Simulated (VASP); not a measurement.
# Valence levels of GaAs under biaxial strain in the (110) plane, from (001) and (111) deformation potentials

A GaAs layer stretched in its plane emits light whose polarisation follows the p orbital that dominates the highest valence level. For growth on (110), both the splitting and that orbital should follow from two constants, $b$ and $d$, found on other planes. We test this for zinc-blende GaAs at 1 % in-plane strain. The layer is treated as a uniformly strained crystal, without quantum confinement.

## Strain and orbital shifts

Let the in-plane strain be $\varepsilon_\parallel$, the strain along the unit normal $\mathbf n$ be $\varepsilon_\perp$, and $\delta=\varepsilon_\perp-\varepsilon_\parallel$. Then

$$\varepsilon_{ij}=\varepsilon_\parallel\delta_{ij}+\delta\,n_in_j ,$$

where $\delta_{ij}$ is the unit matrix. For $\mathbf n=(1,1,0)/\sqrt2$ this gives

$$\varepsilon_{zz}=\varepsilon_\parallel,\qquad \varepsilon_{xx}=\varepsilon_{yy}=\tfrac12(\varepsilon_\perp+\varepsilon_\parallel),\qquad \varepsilon_{xy}=\tfrac12\delta .$$

We start from the orbital Hamiltonian of Pikus and Bir, linear in strain and restricted to the three valence p orbitals. Energies are counted from the mean level, so the common shift with volume drops out. The diagonal term for $z$ is $2b[\varepsilon_{zz}-(\varepsilon_{xx}+\varepsilon_{yy})/2]$, those for $x$ and $y$ follow by permutation, and the element between $x$ and $y$ is $\sqrt3\,d\,\varepsilon_{xy}$. Here the diagonal terms are $-b\delta$ for $z$ and $\tfrac12b\delta$ for $x$ and $y$, and the last two are coupled by $\tfrac{\sqrt3}{2}d\delta$. Their sum and difference, the orbitals along [110] and [1−10], diagonalise the matrix:

$$E_{001}=-b\delta,\qquad E_{110}=\tfrac12(b+\sqrt3d)\delta,\qquad E_{1\bar10}=\tfrac12(b-\sqrt3d)\delta .$$

The shifts sum to zero. In an isotropic crystal, $d=\sqrt3b$, the two in-plane orbitals would shift alike.

## Spin-orbit coupling

We keep the coupling $t\,\mathbf L\cdot\boldsymbol\sigma$, with $t=\Delta_0/3$, at its unstrained strength. Let $X,Y,Z$ be the orbitals along [1−10], [110] and [001], a right-handed set. The states $X{\uparrow}$, $Y{\uparrow}$, $Z{\downarrow}$ couple only among themselves:

$$\langle X{\uparrow}|Y{\uparrow}\rangle_{so}=-it,\qquad \langle Y{\uparrow}|Z{\downarrow}\rangle_{so}=-it,\qquad \langle Z{\downarrow}|X{\uparrow}\rangle_{so}=t .$$

With the basis $X{\uparrow}$, $-iY{\uparrow}$, $-Z{\downarrow}$ all three elements become $-t$. The time-reversed states give the same matrix, so each level is twofold:

$$H=\begin{pmatrix}E_1&-t&-t\\-t&E_2&-t\\-t&-t&E_3\end{pmatrix}.$$

Without strain its levels are $t$, $t$ and $-2t$, separated by $\Delta_0$ as they should be. Expanding the determinant, with $E_1+E_2+E_3=0$, gives

$$\lambda^3+c_1\lambda-c_0=0,$$

$$c_1=E_1E_2+E_1E_3+E_2E_3-3t^2,\qquad c_0=E_1E_2E_3-2t^3 .$$

Put $\lambda=p\cos\theta$ with $p=2\sqrt{-c_1/3}$. Since $4\cos^3\theta-3\cos\theta=\cos3\theta$, the cubic becomes $\cos3\theta=4c_0/p^3$, and

$$\lambda_k=p\cos\left(\varphi-\tfrac{2\pi k}{3}\right),\qquad \varphi=\tfrac13\arccos\frac{4c_0}{p^3},\qquad k=0,1,2 .$$

## How the other planes give b and d

On (001) and (111) the two orbitals normal to the axis shift alike, by $-\delta E/2$, and the one along the axis shifts by $\delta E$. The antisymmetric combination of the equal pair is the heavy-hole state, at

$$h=\frac{\Delta_0}{3}-\frac{\delta E}{2}$$

above the mean. For (001), $\delta E=2b\delta$. For (111) the off-diagonal strains are $\delta/3$, each coupling is $d\delta/\sqrt3$, and the orbital along the axis shifts by $\delta E=2d\delta/\sqrt3$. Taking $\Delta_0$ as equal in two rows of opposite strain, we subtract and find

$$b=-\frac{\Delta h}{\Delta\delta},\qquad d=-\sqrt3\,\frac{\Delta h}{\Delta\delta}.$$

Shear also displaces the two sublattices against each other. To first order this adds a term of the same form as $\sqrt3d\varepsilon_{xy}$, so a $d$ from relaxed (111) cells already contains it and can be carried to (110).

## The two constants in numbers

| quantity | symbol | value | unit | origin |
| --- | --- | --- | --- | --- |
| spin-orbit splitting of the unstrained crystal | $\Delta_0$ | 0.3184 | eV | computed [1] |
| strain along the normal [110] of the case to be predicted | $\varepsilon_\perp^*$ | −0.5360 | % | computed [2] |
| imposed in-plane strain of the case to be predicted | $\varepsilon_\parallel^*$ | 1 | % | imposed in the run |

[1] Computed: VASP 6.6.1, plane waves and PAW, TB-mBJ potential with spin-orbit coupling, on cells and atoms relaxed with LDA.

[2] Computed: VASP 6.6.1, plane waves and PAW, LDA, atoms relaxed at each strain.

Biaxial (001) rows: depth of the second and third valence levels at Γ below the top; δ = ε⊥ − ε∥ (computed: VASP 6.6.1, plane waves and PAW, TB-mBJ potential with spin-orbit coupling, on cells and atoms relaxed with LDA; strains from the relaxation):

| ε∥ (%) | ε⊥ (%) | δ (%) | v₂ (eV) | v₃ (eV) |
| --- | --- | --- | --- | --- |
| −1.0 | 0.905 | 1.905 | 0.0695 | 0.3715 |
| 1.0 | −0.924 | −1.924 | 0.0833 | 0.3703 |

The mean lies $(v_2+v_3)/3$ below the top. The heavy-hole level is the top one under compression and the second under tension:

$$h^{(c)}_{001}=\frac{0.0695+0.3715}{3}=0.1470\ \text{eV}$$

$$h^{(t)}_{001}=\frac{0.0833+0.3703}{3}-0.0833=0.06790\ \text{eV}$$

The factor 100 converts strain from per cent:

$$b=-100\times\frac{0.1470-0.06790}{1.905+1.924}=-2.066\ \text{eV}$$

Biaxial (111) rows: depth of the second and third valence levels at Γ below the top; δ = ε⊥ − ε∥ (computed: VASP 6.6.1, plane waves and PAW, TB-mBJ potential with spin-orbit coupling, on cells and atoms relaxed with LDA; strains from the relaxation):

| ε∥ (%) | ε⊥ (%) | δ (%) | v₂ (eV) | v₃ (eV) |
| --- | --- | --- | --- | --- |
| −1.0 | 0.472 | 1.472 | 0.0766 | 0.3790 |
| 1.0 | −0.466 | −1.466 | 0.0848 | 0.3703 |

$$h^{(c)}_{111}=\frac{0.0766+0.3790}{3}=0.1519\ \text{eV}$$

$$h^{(t)}_{111}=\frac{0.0848+0.3703}{3}-0.0848=0.06690\ \text{eV}$$

$$d=-100\sqrt3\times\frac{0.1519-0.06690}{1.472+1.466}=-5.011\ \text{eV}$$

## The (110) layer in numbers

The shear measure is $\delta^*=-0.5360-1.000=-1.536\ \%$. The shifts are

$$E_{001}=-\frac{(-2.066)(-1.536)}{100}=-0.03173\ \text{eV}$$

$$E_{110}=\frac{(-2.066-8.679)(-1.536)}{200}=0.08252\ \text{eV}$$

$$E_{1\bar10}=\frac{(-2.066+8.679)(-1.536)}{200}=-0.05079\ \text{eV}$$

where $\sqrt3d=-8.679$ eV. The in-plane orbitals differ by about 0.019 eV, which is the effect of anisotropy.

With $t=0.3184/3=0.1061$ eV, the pair products give

$$c_1=-0.002618+0.001612-0.004191-3(0.1061)^2=-0.03897\ \text{eV}^2$$

$$c_0=1.330\times10^{-4}-2(0.1061)^3=-0.002256\ \text{eV}^3$$

$$p=2\sqrt{0.03897/3}=0.2279\ \text{eV}$$

$$\varphi=\tfrac13\arccos\frac{4(-0.002256)}{0.2279^3}=0.8126\ \text{rad}$$

The levels, from their mean, are

$$\lambda_0=0.2279\cos(0.8126)=0.1567\ \text{eV}$$

$$\lambda_1=0.2279\cos(0.8126-2\pi/3)=0.06495\ \text{eV}$$

$$\lambda_2=0.2279\cos(0.8126-4\pi/3)=-0.2217\ \text{eV}$$

The depths below the top are therefore

$$v_2^*=0.1567-0.06495=0.0918\ \text{eV}$$

$$v_3^*=0.1567+0.2217=0.3784\ \text{eV}$$

For the orbital character, row $i$ of the eigenvalue equation reads $(\lambda-E_i-t)a_i=-t(a_1+a_2+a_3)$. The right side is the same for every row, so the share of orbital $i$ is

$$w_i\propto\frac{1}{(\lambda-E_i-t)^2}.$$

For [110] in the top level, for example, the denominator is $(0.1567-0.08252-0.1061)^2$. Dividing each term by the sum of the three gives:

Shares of the three p orbitals in the top level (squared components of the eigenvector, each proportional to 1/(λ₀ − E_i − t)²) (arithmetic):

| orbital | share |
| --- | --- |
| [001] | 0.12 |
| [110] | 0.80 |
| [1−10] | 0.08 |

The orbital along the normal [110] dominates the top level. The transition from the s-like conduction edge to this level is therefore polarised mainly along the normal, and its light leaves mainly through the edges of the layer.

| step | symbol | value | unit |
| --- | --- | --- | --- |
| heavy-hole level above the mean of the three levels, compressed (001) row (it is the top level) | $h^{(c)}_{001}$ | 0.1470 | eV |
| the same, stretched (001) row (it is the second level) | $h^{(t)}_{001}$ | 0.06790 | eV |
| shear deformation potential b | $b$ | −2.066 | eV |
| heavy-hole level above the mean of the three levels, compressed (111) row (it is the top level) | $h^{(c)}_{111}$ | 0.1519 | eV |
| the same, stretched (111) row (it is the second level) | $h^{(t)}_{111}$ | 0.06690 | eV |
| shear deformation potential d | $d$ | −5.011 | eV |
| shear measure of the (110) layer | $\delta^*$ | −1.536 | % |
| shift of the p orbital along [001] | $E_{001}$ | −0.03173 | eV |
| shift of the p orbital along the normal [110] | $E_{110}$ | 0.08252 | eV |
| shift of the p orbital along [1−10] | $E_{1\bar10}$ | −0.05079 | eV |
| size of the spin-orbit coupling; the matrix element between any two of the three orbitals is −t | $t$ | 0.1061 | eV |
| coefficient of λ in the secular cubic | $c_1$ | −0.03897 | eV² |
| constant term of the cubic, the determinant | $c_0$ | −0.002256 | eV³ |
| amplitude of the trigonometric solution (the three shifts sum to zero) | $p$ | 0.2279 | eV |
| angle | $\varphi$ | 0.8126 | rad |
| top level, from the mean | $\lambda_0$ | 0.1567 | eV |
| second level, from the mean | $\lambda_1$ | 0.06495 | eV |
| third level, from the mean | $\lambda_2$ | −0.2217 | eV |
| depth of the second level | $v_2^*$ | 0.0918 | eV |
| depth of the third level | $v_3^*$ | 0.3784 | eV |

## Against the full calculation

| quantity | model | reference value | unit | model less reference |
| --- | --- | --- | --- | --- |
| depth of the second valence level | 0.0918 | 0.0888 (a) | eV | +0.0030 (+3.4 %) |
| depth of the third valence level | 0.3784 | 0.3735 (a) | eV | +0.0049 (+1.3 %) |

(a) Full calculation of the (110) layer, as in [1].

The reference is a computed band structure of the (110) layer at the same level of theory, so the comparison tests the tensor form and the linearity in strain, not GaAs as measured. Both depths come out slightly too large. The 1.3 % on the third level flatters the model, because most of that depth is $\Delta_0$, which was put in. Of the increase over $\Delta_0$, about 0.055 eV in the full calculation, the miss is about 9 %.

The (111) rows suggest a cause. From its unstrained position $t$, the heavy-hole level rises by 0.0458 eV under compression but falls by only 0.0392 eV under tension, at nearly equal $|\delta|$. The response under tension is thus about 8 % below the average used for $d$, and our layer is under tension.

To see what this does to the levels, we differentiate them. The derivative of a level is the expectation value of the derivative of $H$:

$$\frac{\partial\lambda_k}{\partial d}=\frac{\sqrt3}{2}\,\delta\,(w_{110}-w_{1\bar10})_k .$$

The difference of shares is about 0.7, −0.5 and −0.2 for the three levels from the top. One per cent less $|d|$ therefore lowers $v_2^*$ by about 0.8 meV and $v_3^*$ by about 0.6 meV. A reduction of 4 %, half of what the (111) rows suggest, would remove the miss in the second depth and half of that in the third. The drift of $d$ thus has the right sign and ample size. It need not carry over in full, since three shears act together on (111) and only one here. The spin-orbit splitting drifts too: solving the stretched (001) and (111) rows for $\Delta_0$ and $\delta E$ together gives a $\Delta_0$ lower by roughly 0.5 to 0.8 %. In the third depth this is worth about 2 meV, close to the rest of the miss.

## Which input limits the accuracy

For the second depth it is $d$: near this strain $v_2^*$ grows roughly as $|d|^{0.9}$. If a computed $d$ is trusted to roughly 10 %, the second depth is uncertain by about 9 %, or 8 meV. The [110] orbital stays dominant throughout that range.

The third depth responds most strongly, for equal relative errors, to $\Delta_0$. The same rule gives $t\,\partial\lambda/\partial t=\lambda-\sum_iw_iE_i$, from which one per cent in $\Delta_0$ moves $v_3^*$ by about 3 meV and leaves $v_2^*$ almost unchanged.

Wall times in the study that this comes from, which may hold more runs than are used here (VASP, GaAs, 2 atoms, cutoff 450 eV), on shared hosts:

| run | level | k-mesh | hardware | runs | wall time |
| --- | --- | --- | --- | --- | --- |
| cell relaxation | LDA | 9×9×9 | 8 MPI ranks of AMD EPYC 7R43 (Zen 3) | 2 | 5.2 to 9.2 s each |
| relaxation of atoms | LDA | 9×9×9 | 2 MPI ranks of AMD EPYC 7R43 (Zen 3) | 21 | 15 to 41 s each |
| SCF and bands | TB-mBJ, spin-orbit | 7×7×7 | 2 MPI ranks of AMD EPYC 7R43 (Zen 3) | 9 | 5.7 to 8.5 min each |
| SCF and bands | r2SCAN, spin-orbit | 7×7×7 | 2 MPI ranks of AMD EPYC 7R43 (Zen 3) | 9 | 7 to 14 min each |
| cell relaxation | LDA | 9×9×9 | 8 MPI ranks of Intel Xeon 6975P-C (Granite Rapids) | 4 | 2.4 to 4.2 s each |
| relaxation of atoms | LDA | 9×9×9 | 2 MPI ranks of Intel Xeon 6975P-C (Granite Rapids) | 33 | 4.6 to 35 s each |
| SCF and bands | TB-mBJ, spin-orbit | 7×7×7 | 2 MPI ranks of Intel Xeon 6975P-C (Granite Rapids) | 18 | 88 s to 6.1 min each |
| SCF and bands | r2SCAN, spin-orbit | 7×7×7 | 2 MPI ranks of Intel Xeon 6975P-C (Granite Rapids) | 18 | 2.5 to 9.8 min each |
